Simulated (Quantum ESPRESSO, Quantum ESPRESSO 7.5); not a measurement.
## 2H-WTe2, 2 layers, AA' stacking against a metal electrode: a series in the charge of the slab

Aim: how the results for 2H-WTe2, 2 layers, AA' stacking against a metal electrode change with the charge of the slab.

Method: plane-wave DFT, PBE, GBRV ultrasoft pseudopotentials (geometry by pw.x at PBE-D3(BJ), GBRV ultrasoft), in Quantum ESPRESSO 7.5.

### Step 1. The starting structure

The cell holds 6 atoms: 4 Te and 2 W. Its edges and angles: a = 3.550 Å, b = 3.550 Å, c = 27.167 Å, α = 90.0°, β = 90.0°, γ = 120.0°. It derives from WTe2. Vacuum lies along c.

Set-up: The slab is relaxed neutral under PBE-D3(BJ), then held. ESM with bc3: vacuum below and a metal electrode about 6 Å above the top atoms. Fermi-Dirac smearing of 0.004 Ry and a dense mesh. Charges are set per cell from the starting area.

Members 2, 3, 4.5, 6, 7 and 8 took the same steps and show in the table alone.

### Step 2. Variable-cell relaxation of the reference

What the set-up leaves free in this member is relaxed.

ref.relax.in reads:

```
&control
  prefix = 'ref.relax'
  outdir = './out'
  pseudo_dir = './pseudo'
  nstep = 80
  forc_conv_thr = 0.0004
  calculation = 'vc-relax'
  etot_conv_thr = 1e-06
/
&system
  ibrav = 0
  nat = 6
  ntyp = 2
  ecutwfc = 50
  ecutrho = 250
  vdw_corr = 'grimme-d3'
  dftd3_version = 4
  occupations = 'smearing'
  smearing = 'fd'
  degauss = 0.004
/
&electrons
  conv_thr = 1e-09
  mixing_beta = 0.4
  electron_maxstep = 120
  mixing_mode = 'plain'
/
&ions
/
&cell
  cell_dofree = '2Dxy'
  press_conv_thr = 0.3
/
ATOMIC_SPECIES
  Te  127.6000  te_pbe_v1.uspp.F.UPF
  W   183.8400  w_pbe_v1.2.uspp.F.UPF
CELL_PARAMETERS angstrom
  3.55000000000000 0.00000000000000 0.00000000000000
  -1.77500000000000 3.07439018343476 0.00000000000000
  0.00000000000000 0.00000000000000 27.16726368753205
ATOMIC_POSITIONS crystal
  Te  0.333333333300 0.666666666700 0.294472056222
  W   0.000000000000 0.000000000000 0.367788822489
  Te  0.333333333300 0.666666666700 0.441105588756
  Te  0.000000000000 0.000000000000 0.558894411244
  W   0.333333333300 0.666666666700 0.632211177511
  Te  0.000000000000 0.000000000000 0.705527943778
K_POINTS automatic
  12 12 1 0 0 0
```

Run with:

```console
> OMP_NUM_THREADS=1 mpirun -n 4 pw.x -nk 4 -in ref.relax.in > ref.relax.out
```

The program printed:

```text
Program PWSCF v.7.5 starts
[citation notice left out]

     Parallel version (MPI & OpenMP), running on       4 processor cores
     Number of MPI processes:                 4
     Threads/MPI process:                     1

     MPI processes distributed on     1 nodes
[...]
Current dimensions of program PWSCF are:
     Max number of different atomic species (ntypx) = 10
     Max number of k-points (npk) =  40000
     Max angular momentum in pseudopotentials (lmaxx) =  4
     Message from routine setup:
     using ibrav=0 with symmetry is DISCOURAGED, use correct ibrav instead

     K-points division:     npool     =       4
     Subspace diagonalization in iterative solution of the eigenvalue problem:
     a serial algorithm will be used

     G-vector sticks info
     --------------------
     sticks:   dense  smooth     PW     G-vecs:    dense   smooth      PW
     Sum         769     613    187               133483    95319   15467

     Using Slab Decomposition

     bravais-lattice index     =            0
     lattice parameter (alat)  =       6.7085  a.u.
     unit-cell volume          =    2000.9205 (a.u.)^3
     number of atoms/cell      =            6
     number of atomic types    =            2
     number of electrons       =        52.00
     number of Kohn-Sham states=           31
     kinetic-energy cutoff     =      50.0000  Ry
     charge density cutoff     =     250.0000  Ry
     scf convergence threshold =      1.0E-09
     mixing beta               =       0.4000
     number of iterations used =            8  plain     mixing
     energy convergence thresh.=      1.0E-06
     force convergence thresh. =      4.0E-04
     press convergence thresh. =      3.0E-01
     Exchange-correlation= SLA  PW   PBE  PBE
                           (   1   4   3   4   0   0   0)
     nstep                     =           80

     celldm(1)=   6.708528  celldm(2)=   0.000000  celldm(3)=   0.000000
     celldm(4)=   0.000000  celldm(5)=   0.000000  celldm(6)=   0.000000

     crystal axes: (cart. coord. in units of alat)
               a(1) = (   1.000000   0.000000   0.000000 )
               a(2) = (  -0.500000   0.866025   0.000000 )
               a(3) = (   0.000000   0.000000   7.652750 )

     reciprocal axes: (cart. coord. in units 2 pi/alat)
               b(1) = (  1.000000  0.577350 -0.000000 )
               b(2) = (  0.000000  1.154701  0.000000 )
               b(3) = (  0.000000 -0.000000  0.130672 )

     PseudoPot. # 1 for Te read from file:
     ./pseudo/te_pbe_v1.uspp.F.UPF
     Pseudo is Ultrasoft + core correction, Zval =  6.0
     Generated by new atomic code, or converted to UPF format
     Using radial grid of  891 points,  5 beta functions with:
                l(1) =   0
                l(2) =   0
                l(3) =   1
                l(4) =   1
                l(5) =   2
     Q(r) pseudized with  6 coefficients,  rinner =    1.800   1.800   1.800
                                                       1.800   1.800

     PseudoPot. # 2 for W  read from file:
     ./pseudo/w_pbe_v1.2.uspp.F.UPF
     Pseudo is Ultrasoft + core correction, Zval = 14.0
     Generated by new atomic code, or converted to UPF format
     Using radial grid of  923 points,  8 beta functions with:
                l(1) =   0
                l(2) =   0
                l(3) =   0
                l(4) =   1
                l(5) =   1
                l(6) =   2
                l(7) =   2
                l(8) =   3
     Q(r) pseudized with  6 coefficients,  rinner =    1.350   1.350   1.350
                                                       1.350   1.350   1.350
                                                       1.350

     atomic species   valence    mass     pseudopotential
     Te                6.00   127.60000     Te( 1.00)
     W                14.00   183.84000     W ( 1.00)

     12 Sym. Ops., with inversion, found ( 6 have fractional translation)

   Cartesian axes

     site n.     atom                  positions (alat units)
         1        Te     tau(   1) = (  -0.0000000   0.5773503   2.2535211  )
         2        W      tau(   2) = (   0.0000000   0.0000000   2.8145960  )
         3        Te     tau(   3) = (  -0.0000000   0.5773503   3.3756709  )
         4        Te     tau(   4) = (   0.0000000   0.0000000   4.2770794  )
         5        W      tau(   5) = (  -0.0000000   0.5773503   4.8381543  )
         6        Te     tau(   6) = (   0.0000000   0.0000000   5.3992292  )

     --------------------------------------------
     DFT-D3 Dispersion Correction (3-body terms):
     --------------------------------------------
       Reference C6 values for interpolation:

         atom   Coordination number   C6
         Te         0.000           851.07
         Te         0.981           850.20
         Te         1.964           837.16
         W          0.000          1628.72
         W          1.929          1086.81
         W         10.915           796.19

       Values used:

         atom   Coordination number  R0_AB[au]  C6      C8
         Te         4.232            3.676    837.16  84978.05
         W          6.950            3.766    796.19 128250.55
         Te         4.551            3.676    837.16  84978.05
         Te         4.551            3.676    837.16  84978.05
         W          6.950            3.766    796.19 128250.55
         Te         4.232            3.676    837.16  84978.05

         Molecular C6 ( Ry / a.u.^6 ) =     29633.25

     number of k points=    19  Fermi-Dirac smearing, width (Ry)=  0.0040
                       cart. coord. in units 2pi/alat
        k(    1) = (   0.0000000   0.0000000   0.0000000), wk =   0.0138889
        k(    2) = (   0.0000000   0.0962250   0.0000000), wk =   0.0833333
        k(    3) = (   0.0000000   0.1924501   0.0000000), wk =   0.0833333
        k(    4) = (   0.0000000   0.2886751   0.0000000), wk =   0.0833333
        k(    5) = (   0.0000000   0.3849002   0.0000000), wk =   0.0833333
        k(    6) = (   0.0000000   0.4811252   0.0000000), wk =   0.0833333
        k(    7) = (   0.0000000  -0.5773503   0.0000000), wk =   0.0416667
        k(    8) = (   0.0833333   0.1443376   0.0000000), wk =   0.0833333
        k(    9) = (   0.0833333   0.2405626   0.0000000), wk =   0.1666667
        k(   10) = (   0.0833333   0.3367877   0.0000000), wk =   0.1666667
[...]
k(   19) = (   0.3333333   0.5773503   0.0000000), wk =   0.0277778

     Dense  grid:   133483 G-vectors     FFT dimensions: (  36,  36, 270)

[...]
negative rho (up, down):  1.359E-01 0.000E+00

     total cpu time spent up to now is      186.9 secs

     total energy              =    -424.47084237 Ry
     estimated scf accuracy    <       0.00451481 Ry

[...]
iteration # 13     ecut=    50.00 Ry     beta= 0.40
[...]
negative rho (up, down):  1.359E-01 0.000E+00

[...]
End of self-consistent calculation

[...]
the Fermi energy is     3.7225 ev

!    total energy              =    -424.47269810 Ry
     estimated scf accuracy    <          4.8E-10 Ry
     smearing contrib. (-TS)   =      -0.00000265 Ry
     internal energy E=F+TS    =    -424.47269545 Ry

     The total energy is F=E-TS. E is the sum of the following terms:
     one-electron contribution =   -2139.56203229 Ry
     hartree contribution      =    1075.88929890 Ry
     xc contribution           =    -140.22003484 Ry
     ewald contribution        =     779.60994131 Ry
     DFT-D3 Dispersion         =      -0.18986853 Ry

     convergence has been achieved in  13 iterations

     negative rho (up, down):  1.359E-01 0.000E+00

     Forces acting on atoms (cartesian axes, Ry/au):

     atom    1 type  1   force =     0.00000000    0.00000000    0.03597706
     atom    2 type  2   force =     0.00000000    0.00000000    0.00118667
     atom    3 type  1   force =    -0.00000000   -0.00000000   -0.03430546
     atom    4 type  1   force =    -0.00000000   -0.00000000    0.03430546
     atom    5 type  2   force =     0.00000000    0.00000000   -0.00118667
     atom    6 type  1   force =     0.00000000    0.00000000   -0.03597706

     Total force =     0.070322     Total SCF correction =     0.000147

     Computing stress (Cartesian axis) and pressure

     negative rho (up, down):  1.359E-01 0.000E+00
          total   stress  (Ry/bohr**3)                   (kbar)     P=      -21.69
  -0.00007896   0.00000000  -0.00000000          -11.62        0.00       -0.00
   0.00000000  -0.00007896  -0.00000000            0.00      -11.62       -0.00
   0.00000000   0.00000000  -0.00028436            0.00        0.00      -41.83

     Energy error            =      1.9E-02 Ry
     Gradient error          =      3.6E-02 Ry/Bohr
     Cell gradient error     =      1.2E+01 kbar

     number of scf cycles    =   3
     number of bfgs steps    =   2

     enthalpy           old  =    -424.4533853244 Ry
     enthalpy           new  =    -424.4726980992 Ry

     CASE: enthalpy          _new < enthalpy          _old

     new trust radius        =       0.1203746651 bohr
     new conv_thr            =       0.0000000009 Ry

     new unit-cell volume =   1922.10533 a.u.^3 (   284.82662 Ang^3 )
     density =      5.11921 g/cm^3

CELL_PARAMETERS (angstrom)
   3.479381305  -0.000000000   0.000000000
  -1.739690653   3.013232600   0.000000000
   0.000000000   0.000000000  27.167263688

ATOMIC_POSITIONS (crystal)
Te               0.3333333333        0.6666666667        0.3000316450
W                0.0000000000        0.0000000000        0.3678021532
Te               0.3333333333        0.6666666667        0.4357454173
Te              -0.0000000000       -0.0000000000        0.5642545827
W                0.3333333333        0.6666666667        0.6321978468
Te              -0.0000000000        0.0000000000        0.6999683550

[...]
NEW-OLD atomic charge density approx. for the potential
     New effective cutoffs (rho, wfc):  259.86   52.04

     negative rho (up, down):  1.363E-01 0.000E+00

     total cpu time spent up to now is      252.0 secs

     per-process dynamical memory:   155.4 Mb

[...]
!    total energy              =    -424.48077441 Ry
[...]
Total force =     0.007140     Total SCF correction =     0.000041
[...]
number of bfgs steps    =   3
[...]
new trust radius        =       0.0195727298 bohr
[...]
!    total energy              =    -424.48125738 Ry
[...]
Total force =     0.006821     Total SCF correction =     0.000007
[...]
number of bfgs steps    =   4
[...]
new trust radius        =       0.0168119299 bohr
[...]
!    total energy              =    -424.48154383 Ry
[...]
Total force =     0.008659     Total SCF correction =     0.000023
[...]
number of bfgs steps    =   5
[...]
new trust radius        =       0.0184931229 bohr
[...]
!    total energy              =    -424.48329814 Ry
[...]
Total force =     0.006411     Total SCF correction =     0.000045
[...]
number of bfgs steps    =  18
[...]
new trust radius        =       0.0034666094 bohr
[...]
Self-consistent Calculation

     iteration #  1     ecut=    50.00 Ry     beta= 0.40
     Davidson diagonalization with overlap
     ethr =  1.00E-06,  avg # of iterations =  2.0

     Threshold (ethr) on eigenvalues was too large:
     Diagonalizing with lowered threshold

     Davidson diagonalization with overlap
     ethr =  4.41E-09,  avg # of iterations =  4.9

     negative rho (up, down):  1.354E-01 0.000E+00

     total cpu time spent up to now is     1376.3 secs

     total energy              =    -424.48332789 Ry
     estimated scf accuracy    <       0.00000188 Ry

[...]
iteration # 10     ecut=    50.00 Ry     beta= 0.40
[...]
negative rho (up, down):  1.354E-01 0.000E+00

[...]
End of self-consistent calculation

          k = 0.0000 0.0000 0.0000 ( 11977 PWs)   bands (ev):

   -70.8803 -70.8803 -35.1027 -35.1027 -35.0374 -35.0374 -35.0374 -35.0374
   -10.1628  -9.9731  -9.0569  -8.7589  -3.0481  -2.3013   0.3459   1.3193
     1.3193   1.3287   1.3287   1.6465   2.2281   2.2281   2.2577   2.2577
     2.3665   3.1753   6.1432   6.1432   6.2358   6.2358   6.3958

          k = 0.0000 0.0970 0.0000 ( 11989 PWs)   bands (ev):

   -70.8801 -70.8801 -35.1013 -35.1013 -35.0447 -35.0447 -35.0392 -35.0392
   -10.0598  -9.8700  -8.9851  -8.6928  -2.9305  -2.1845   0.2881   1.0350
     1.0538   1.4015   1.4088   1.4156   2.0725   2.1070   2.1607   2.2622
     2.4002   3.0998   5.8245   5.8641   5.9147   5.9623   6.0879

          k = 0.0000 0.1940 0.0000 ( 12027 PWs)   bands (ev):

   -70.8794 -70.8794 -35.0975 -35.0974 -35.0645 -35.0645 -35.0440 -35.0440
    -9.7594  -9.5705  -8.7765  -8.5017  -2.5953  -1.8562   0.0961   0.3011
     0.3476   0.8615   1.6265   1.6566   1.7074   1.7495   1.8586   2.1532
     2.3613   2.7345   5.0426   5.2311   5.4411   5.6173   5.6629

          k = 0.0000 0.2910 0.0000 ( 11999 PWs)   bands (ev):

   -70.8785 -70.8785 -35.0922 -35.0922 -35.0914 -35.0914 -35.0505 -35.0504
    -9.2909  -9.1067  -8.4543  -8.2109  -2.1178  -1.4307  -0.6830  -0.5524
    -0.2916   0.0844   1.2815   1.3368   1.4042   1.8458   1.9533   2.0069
     2.1397   2.2415   4.5667   4.8917   5.2303   5.4359   5.4386

          k = 0.0000 0.3880 0.0000 ( 11959 PWs)   bands (ev):

   -70.8776 -70.8776 -35.1181 -35.1181 -35.0870 -35.0870 -35.0570 -35.0569
    -8.7177  -8.5483  -8.0702  -7.8759  -1.9797  -1.7357  -1.4175  -0.9648
    -0.8547  -0.5784   0.9264   0.9888   1.1225   1.5211   1.8639   2.0058
     2.2615   2.3629   4.5924   4.8851   4.9710   5.1176   5.7365

          k = 0.0000 0.4850 0.0000 ( 11923 PWs)   bands (ev):

   -70.8770 -70.8770 -35.1375 -35.1375 -35.0832 -35.0831 -35.0617 -35.0617
    -8.1747  -8.0402  -7.7245  -7.5983  -2.7191  -2.5342  -1.6968  -1.5610
    -0.8881  -0.4230   0.6948   0.7614   1.0563   1.3058   1.8870   2.0418
     2.4566   2.6148   4.8705   4.9109   4.9791   5.0518   6.0409

[...]
k = 0.2520 0.4365 0.0000 ( 11910 PWs)   bands (ev):
[key lines of the parts left out:]
total energy              =    -424.48332839 Ry
the Fermi energy is     3.6605 ev
convergence has been achieved in  12 iterations
```

Run time: 29 min. Hardware: 4 MPI ranks of Arm Neoverse V1, shared host; peak memory 1.5 GiB; 1.9 h of CPU time.

Step by step (22 of 25):

```csv
step,energy less that of the first step (eV),largest force (eV/Å),volume (Å³)
1,0.0000,2.0207,296.51
2,-0.3626,1.5364,292.75
3,-0.6254,0.9250,289.04
4,-0.7352,0.1039,284.83
6,-0.7457,0.1388,287.20
7,-0.7497,0.1325,288.40
8,-0.7540,0.0883,290.22
9,-0.7551,0.0388,291.37
10,-0.7553,0.0439,291.46
11,-0.7556,0.0502,291.50
12,-0.7560,0.0571,291.53
14,-0.7579,0.0729,291.62
15,-0.7596,0.0816,291.68
16,-0.7621,0.0899,291.74
17,-0.7652,0.0946,291.82
18,-0.7685,0.1046,291.89
19,-0.7696,0.0941,291.88
20,-0.7700,0.0678,291.81
22,-0.7704,0.0324,291.71
23,-0.7705,0.0010,291.62
24,-0.7705,0.0001,291.61
25,-0.7685,0.0001,291.61
```

```csv
cell as run,before,after,change
a (Å),3.550,3.521,-0.8 %
b (Å),3.550,3.521,-0.8 %
```

The atoms that moved most (Å, along periodic axes as changes of fractional coordinates times the final cell, across vacuum about the mean position):

```csv
atom,dx,dy,dz,length
Te1,0.000,0.000,0.302,0.302
Te6,0.000,0.000,-0.302,0.302
W5,0.000,0.000,-0.138,0.138
W2,0.000,0.000,0.138,0.138
Te4,0.000,0.000,0.024,0.024
Te3,0.000,0.000,-0.024,0.024
```

Final coordinates:

```xyz
6
Lattice="3.5206 0.0000 0.0000 -1.7603 3.0489 0.0000 0.0000 0.0000 27.1673" Properties=species:S:1:pos:R:3
Te    0.0000    2.0326    8.3023
W     0.0000    0.0000   10.1300
Te    0.0000    2.0326   11.9596
Te    0.0000    0.0000   15.2077
W     0.0000    2.0326   17.0373
Te    0.0000    0.0000   18.8649
```

 The last row is no step: it is a fresh SCF in the final cell with a new plane-wave basis, +2 meV from the row before.

Read from the output:

```
free energy  : -5775.3884 eV
Fermi energy : 3.667 eV
```

(Part 1 of 3 ends here.)

[Logs are printed without paths, hosts, clocks, repeated set-up lines and the standing remarks that a program may print on its own settings, such as how far it seeks lower states.]

[Hosts, paths, dates, database ids (printed as entryN), source tags and the programs' standing remarks are cut or masked in the printed files.]

[Maps of the electrostatic potential energy from the unnamed code leave out the sawtooth potential of an applied field or a dipole correction, so their vacuum need not be flat; planar profiles and work functions include it.]
